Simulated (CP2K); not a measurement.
# Inner-shell spectrum of furan, part 2 of 2

Wanted: line positions and strengths at the O K edge of furan.

CP2K 2026.2; core excitations of furan by linear-response TDDFT with core-valence separation.

So far. Step 4 (GW2X correction, O K edge): Against PBEh(45%) in aug-cc-pVDZ, the leading line moves by +4.50 eV, to 535.17 eV. Step 5 (Another functional, O K edge): Against PBEh(45%) in aug-cc-pVDZ, the leading line moves by +2.58 eV, to 533.25 eV; the strength of O4's goes from 0.0284 to 0.0296.

## 6. Another basis, O K edge

Level of this step: core excitations by linear-response TDDFT with core-valence separation, all-electron GAPW, PBEh(45%) (CP2K).

Changed: basis from aug-cc-pVDZ to pc-2.

The input, run.inp:

```
&GLOBAL
  PROJECT mol
  RUN_TYPE ENERGY
  PRINT_LEVEL LOW
&END GLOBAL
&FORCE_EVAL
  &DFT
    BASIS_SET_FILE_NAME EMSL_BASIS_SETS
    POTENTIAL_FILE_NAME POTENTIAL
    AUTO_BASIS RI_XAS MEDIUM
    CHARGE 0
    &MGRID
      CUTOFF 300
      REL_CUTOFF 50
      NGRIDS 5
    &END MGRID
    &QS
      METHOD GAPW
    &END QS
    &POISSON
      PERIODIC NONE
      PSOLVER WAVELET
    &END POISSON
    &SCF
      SCF_GUESS ATOMIC
      EPS_SCF 1.0E-07
      MAX_SCF 60
    &END SCF
    &XC
      &XC_FUNCTIONAL
        &HYB_GGA_XC_PBEH
          _BETA 0.45
        &END HYB_GGA_XC_PBEH
      &END XC_FUNCTIONAL
      &HF
        FRACTION 0.45
        &MEMORY
          MAX_MEMORY 3600
        &END MEMORY
      &END HF
    &END XC
    &XAS_TDP
      &DONOR_STATES
        DEFINE_EXCITED BY_INDEX
        ATOM_LIST 4
        STATE_TYPES 1s
        N_SEARCH 5
        LOCALIZE
      &END DONOR_STATES
      TAMM_DANCOFF T
      N_EXCITED 30
      GRID O 150 200
      &KERNEL
        RI_REGION 3
        &XC_FUNCTIONAL
          &HYB_GGA_XC_PBEH
            _BETA 0.45
          &END HYB_GGA_XC_PBEH
        &END XC_FUNCTIONAL
        &EXACT_EXCHANGE
          FRACTION 0.45
        &END EXACT_EXCHANGE
      &END KERNEL
    &END XAS_TDP
    &LOCALIZE
    &END LOCALIZE
  &END DFT
  &SUBSYS
    &CELL
      ABC 13 13 13
      PERIODIC NONE
    &END CELL
    &TOPOLOGY
      &CENTER_COORDINATES
      &END CENTER_COORDINATES
    &END TOPOLOGY
    &COORD
      C     0.387210    0.947625   -0.115703
      C    -0.936440    0.396603   -0.166499
      C    -0.804735   -0.941404    0.072209
      O     0.518720   -1.267001    0.269054
      C     1.228647   -0.095018    0.148754
      H     0.672998    1.983501   -0.259139
      H    -1.862842    0.927641   -0.355498
      H    -1.503783   -1.766702    0.131172
      H     2.300224   -0.185246    0.275650
    &END COORD
    &KIND C
      BASIS_SET pc-2
      POTENTIAL ALL
    &END KIND
    &KIND O
      BASIS_SET pc-2
      POTENTIAL ALL
    &END KIND
    &KIND H
      BASIS_SET pc-2
      POTENTIAL ALL
    &END KIND
  &END SUBSYS
&END FORCE_EVAL
```

Command:

```console
$ OMP_NUM_THREADS=2 cp2k.psmp -i run.inp -o run.out
```

Numbers of over 12 decimals in the logs are rounded to 6 here.

Log:

```text
 [... SCF ...]
 Total energy:                                              -229.857196
 [...]
  # Start of calculations for donor state of type 1s for atom   4 of kind O
    The following localized MO(s) have been associated with the donor state(s)
    based on the overlap with the components of a minimal STO basis:
                                             Spin   MO index     overlap(sum)
                                                1          1          0.99910
    The next best overlap for spin 1 is 0.00000 for MO with index    1
    Mulliken population analysis retricted to the associated MO(s) yields:
                                                  Spin  MO index     charge
                                                     1         1      1.000
    Calculations done:
    First singlet XAS excitation energy (eV):                530.095201
  !===========================================================================!
  !     End of TDDFPT driven X-rays absorption spectroscopy calculations      !
  !===========================================================================!
 ENERGY| Total FORCE_EVAL ( QS ) energy [hartree]           -229.857196
```

It took 70 s on 2 threads of Arm Neoverse V1, shared host; peak memory 2.2 GiB; 2 min of CPU time.

Against PBEh(45%) in aug-cc-pVDZ, the leading line moves by -0.57 eV, to 530.10 eV; the strength of O4's goes from 0.0284 to 0.0299.

```
              atom  energy (eV)  states  strength, one atom
O4 (bonded to 2 C)       530.10       1              0.0299
                         533.54       1              0.0070
                         533.94       1              0.0055
                         534.05       1              0.0378
```

## 7. Full TDDFT, O K edge

Changed: the Tamm–Dancoff approximation dropped. The orbitals of the earlier run with this functional and basis are copied in, so most of the SCF is skipped.

The input, run.inp:

```
&GLOBAL
  PROJECT mol
  RUN_TYPE ENERGY
  PRINT_LEVEL LOW
&END GLOBAL
&FORCE_EVAL
  &DFT
    BASIS_SET_FILE_NAME EMSL_BASIS_SETS
    POTENTIAL_FILE_NAME POTENTIAL
    AUTO_BASIS RI_XAS MEDIUM
    CHARGE 0
    &MGRID
      CUTOFF 300
      REL_CUTOFF 50
      NGRIDS 5
    &END MGRID
    &QS
      METHOD GAPW
    &END QS
    &POISSON
      PERIODIC NONE
      PSOLVER WAVELET
    &END POISSON
    &SCF
      SCF_GUESS RESTART
      EPS_SCF 1.0E-07
      MAX_SCF 60
    &END SCF
    &XC
      &XC_FUNCTIONAL
        &HYB_GGA_XC_PBEH
          _BETA 0.45
        &END HYB_GGA_XC_PBEH
      &END XC_FUNCTIONAL
      &HF
        FRACTION 0.45
        &MEMORY
          MAX_MEMORY 3600
        &END MEMORY
      &END HF
    &END XC
    &XAS_TDP
      &DONOR_STATES
        DEFINE_EXCITED BY_INDEX
        ATOM_LIST 4
        STATE_TYPES 1s
        N_SEARCH 5
        LOCALIZE
      &END DONOR_STATES
      TAMM_DANCOFF F
      N_EXCITED 30
      GRID O 150 200
      &KERNEL
        RI_REGION 3
        &XC_FUNCTIONAL
          &HYB_GGA_XC_PBEH
            _BETA 0.45
          &END HYB_GGA_XC_PBEH
        &END XC_FUNCTIONAL
        &EXACT_EXCHANGE
          FRACTION 0.45
        &END EXACT_EXCHANGE
      &END KERNEL
    &END XAS_TDP
    &LOCALIZE
    &END LOCALIZE
  &END DFT
  &SUBSYS
    &CELL
      ABC 13 13 13
      PERIODIC NONE
    &END CELL
    &TOPOLOGY
      &CENTER_COORDINATES
      &END CENTER_COORDINATES
    &END TOPOLOGY
    &COORD
      C     0.387210    0.947625   -0.115703
      C    -0.936440    0.396603   -0.166499
      C    -0.804735   -0.941404    0.072209
      O     0.518720   -1.267001    0.269054
      C     1.228647   -0.095018    0.148754
      H     0.672998    1.983501   -0.259139
      H    -1.862842    0.927641   -0.355498
      H    -1.503783   -1.766702    0.131172
      H     2.300224   -0.185246    0.275650
    &END COORD
    &KIND C
      BASIS_SET aug-cc-pVDZ
      POTENTIAL ALL
    &END KIND
    &KIND O
      BASIS_SET aug-cc-pVDZ
      POTENTIAL ALL
    &END KIND
    &KIND H
      BASIS_SET aug-cc-pVDZ
      POTENTIAL ALL
    &END KIND
  &END SUBSYS
&END FORCE_EVAL
```

Log:

```text
 [... SCF ...]
 Total energy:                                              -229.800652
 [...]
  # Start of calculations for donor state of type 1s for atom   4 of kind O
    The following localized MO(s) have been associated with the donor state(s)
    based on the overlap with the components of a minimal STO basis:
                                             Spin   MO index     overlap(sum)
                                                1          1          0.99609
    The next best overlap for spin 1 is 0.00000 for MO with index    1
    Mulliken population analysis retricted to the associated MO(s) yields:
                                                  Spin  MO index     charge
                                                     1         1      0.996
    Calculations done:
    First singlet XAS excitation energy (eV):                530.673405
  !===========================================================================!
  !     End of TDDFPT driven X-rays absorption spectroscopy calculations      !
  !===========================================================================!
 ENERGY| Total FORCE_EVAL ( QS ) energy [hartree]           -229.800652
```

Wall time 16 s (2 threads); peak memory 1.5 GiB; 26 s of CPU time.

Against PBEh(45%) in aug-cc-pVDZ, the leading lines stay where they were.

## 8. Another input, O K edge

In this try the input is made faulty on purpose, to show what that does.

The input, run.inp:

```
&GLOBAL
  PROJECT mol
  RUN_TYPE ENERGY
  PRINT_LEVEL LOW
&END GLOBAL
&FORCE_EVAL
  &DFT
    BASIS_SET_FILE_NAME EMSL_BASIS_SETS
    POTENTIAL_FILE_NAME POTENTIAL
    AUTO_BASIS RI_XAS MEDIUM
    CHARGE 0
    &MGRID
      CUTOFF 60
      REL_CUTOFF 50
      NGRIDS 5
    &END MGRID
    &QS
      METHOD GAPW
    &END QS
    &POISSON
      PERIODIC NONE
      PSOLVER WAVELET
    &END POISSON
    &SCF
      SCF_GUESS ATOMIC
      EPS_SCF 1.0E-07
      MAX_SCF 60
    &END SCF
    &XC
      &XC_FUNCTIONAL
        &HYB_GGA_XC_PBEH
          _BETA 0.45
        &END HYB_GGA_XC_PBEH
      &END XC_FUNCTIONAL
      &HF
        FRACTION 0.45
        &MEMORY
          MAX_MEMORY 3600
        &END MEMORY
      &END HF
    &END XC
    &XAS_TDP
      &DONOR_STATES
        DEFINE_EXCITED BY_INDEX
        ATOM_LIST 4
        STATE_TYPES 1s
        N_SEARCH 5
        LOCALIZE
      &END DONOR_STATES
      TAMM_DANCOFF T
      N_EXCITED 30
      GRID O 150 200
      &KERNEL
        RI_REGION 3
        &XC_FUNCTIONAL
          &HYB_GGA_XC_PBEH
            _BETA 0.45
          &END HYB_GGA_XC_PBEH
        &END XC_FUNCTIONAL
        &EXACT_EXCHANGE
          FRACTION 0.45
        &END EXACT_EXCHANGE
      &END KERNEL
    &END XAS_TDP
    &LOCALIZE
    &END LOCALIZE
  &END DFT
  &SUBSYS
    &CELL
      ABC 13 13 13
      PERIODIC NONE
    &END CELL
    &TOPOLOGY
      &CENTER_COORDINATES
      &END CENTER_COORDINATES
    &END TOPOLOGY
    &COORD
      C     0.387210    0.947625   -0.115703
      C    -0.936440    0.396603   -0.166499
      C    -0.804735   -0.941404    0.072209
      O     0.518720   -1.267001    0.269054
      C     1.228647   -0.095018    0.148754
      H     0.672998    1.983501   -0.259139
      H    -1.862842    0.927641   -0.355498
      H    -1.503783   -1.766702    0.131172
      H     2.300224   -0.185246    0.275650
    &END COORD
    &KIND C
      BASIS_SET aug-cc-pVDZ
      POTENTIAL ALL
    &END KIND
    &KIND O
      BASIS_SET aug-cc-pVDZ
      POTENTIAL ALL
    &END KIND
    &KIND H
      BASIS_SET aug-cc-pVDZ
      POTENTIAL ALL
    &END KIND
  &END SUBSYS
&END FORCE_EVAL
```

Log:

```text
 [... SCF ...]
 Total energy:                                              -230.489528
 [...]
  # Start of calculations for donor state of type 1s for atom   4 of kind O
    The following localized MO(s) have been associated with the donor state(s)
    based on the overlap with the components of a minimal STO basis:
                                             Spin   MO index     overlap(sum)
                                                1          1          0.99523
    The next best overlap for spin 1 is 0.00000 for MO with index    1
    Mulliken population analysis retricted to the associated MO(s) yields:
                                                  Spin  MO index     charge
                                                     1         1      0.995
    Calculations done:
    First singlet XAS excitation energy (eV):                516.754340
  !===========================================================================!
  !     End of TDDFPT driven X-rays absorption spectroscopy calculations      !
  !===========================================================================!
 ENERGY| Total FORCE_EVAL ( QS ) energy [hartree]           -230.489528
```

Wall time 24 s (2 threads); peak memory 0.91 GiB.

The input has a fault: the plane-wave cutoff is far too low. Against PBEh(45%) in aug-cc-pVDZ, the leading line moves by -13.92 eV, to 516.75 eV. The next line of O4 over the strength cut lies 3.58 eV higher, against 3.39.

```
              atom  energy (eV)  states  strength, one atom
O4 (bonded to 2 C)       516.75       1              0.0292
                         520.33       1              0.0079
                         520.42       1              0.0058
                         521.09       1              0.0184
```

## 9. The O K edge level by level

```
           level  exact exchange (%)  O4 (eV)
       PBEh(45%)                  45   530.67
       BHandHLYP                  50   533.25
PBEh(45%) + GW2X                  45   535.17
```

Leading lines.

## 10. Outcome

```
O 1s ionisation energy, PBEh(45%) + GW2X  : O4 539.45 eV
O K edge, leading lines, PBEh(45%) + GW2X : O4 535.17 eV
```

At the O K edge the leading line of O4 moves from 530.7 eV (PBEh(45%)) to 533.2 eV (BHandHLYP); with GW2X it lies at 535.2 eV (PBEh(45%)). Lines are vertical, at one geometry, with no vibrational structure. GW2X ionisation energies and lines can be off by 1 to 2 eV either way, and a good line position may hide errors that cancel. These values hold no scalar relativity, about 0.4 eV for O 1s. Rydberg lines, and the discretised continuum above threshold, depend on the basis and the box.

[Banner, clock and machine lines of the logs are left out without a mark of their own.]

[Logs are printed without paths, hosts, clocks, repeated set-up lines and the standing remarks that a program may print on its own settings, such as how far it seeks lower states.]

[Hosts, paths, dates, database ids (printed as entryN), source tags and the programs' standing remarks are cut or masked in the printed files.]
